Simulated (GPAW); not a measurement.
```cif
data_bisb
_symmetry_space_group_name_H-M 'P 1'
_symmetry_Int_Tables_number 1
_cell_length_a 4.2316
_cell_length_b 4.2316
_cell_length_c 15.6802
_cell_angle_alpha 90.000
_cell_angle_beta 90.000
_cell_angle_gamma 120.000
_cell_volume 243.16
loop_
_atom_site_label
_atom_site_type_symbol
_atom_site_fract_x
_atom_site_fract_y
_atom_site_fract_z
_atom_site_occupancy
Bi1 Bi 0.66667 0.33333 0.44642 1
Sb2 Sb 0.33333 0.66667 0.55358 1
_calc_subject 'STM contrast on honeycomb SbBi monolayer'
_calc_method 'GPAW, PAW setups; slab in vacuum (and 1 further level or step)'
_calc_program 'GPAW 26.7.0'
_calc_settings_of_one_run 'mode pw, cutoff 400 eV, PBE, k mesh (9, 9), fermi-dirac smearing, smearing width 0.05 eV, nbands 160, dipole on, probe 4.8 Å, height 3 Å, vac 7 Å, STM (-1, 1) V'
_calc_cost '2 runs, 2.7 min in all on 1 thread of Arm Neoverse V2, shared host (the runs of this entry)'
_calc_notes 'The levels nearest the Fermi level on the mesh lie 1.00 eV apart, so the slab is gapped there: the smearing puts the Fermi level inside the gap, and from either face the ionisation energy is the work function plus 0.51 eV. Both are Kohn-Sham levels on the mesh, and semilocal gaps are too small, so the affinity tends to come out too large and the ionisation energy too small. The images are of Tersoff-Hamann type: an s-wave tip, no tip-sample forces, heights closer than in a microscope. The relaxation of atoms and cell ran in a fully periodic cell without the dipole layer, so the atoms of this polar layer felt a small spurious field. The layer’s cell and atoms come from the relaxation; spin-orbit coupling and temperature are left out.'
_calc_work_function_upper_and_lower_face_fermi_level_placed_in_the_gap_by_the_smearing '4.295 and 3.739 eV'
_calc_ionisation_energy_from_the_upper_face_highest_filled_level_on_the_mesh '4.81 eV'
_calc_electron_affinity_from_the_upper_face_lowest_empty_kohn_sham_level_on_the_mesh '3.80 eV'
_calc_dipole_along_the_normal '-0.0478 e Å'
_calc_corrugation_at_1_v '0.355 Å'
```

[Logs are printed without paths, hosts, clocks, repeated set-up lines and the standing remarks that a program may print on its own settings, such as how far it seeks lower states.]

[Hosts, paths, dates, database ids (printed as entryN), source tags and the programs' standing remarks are cut or masked in the printed files.]
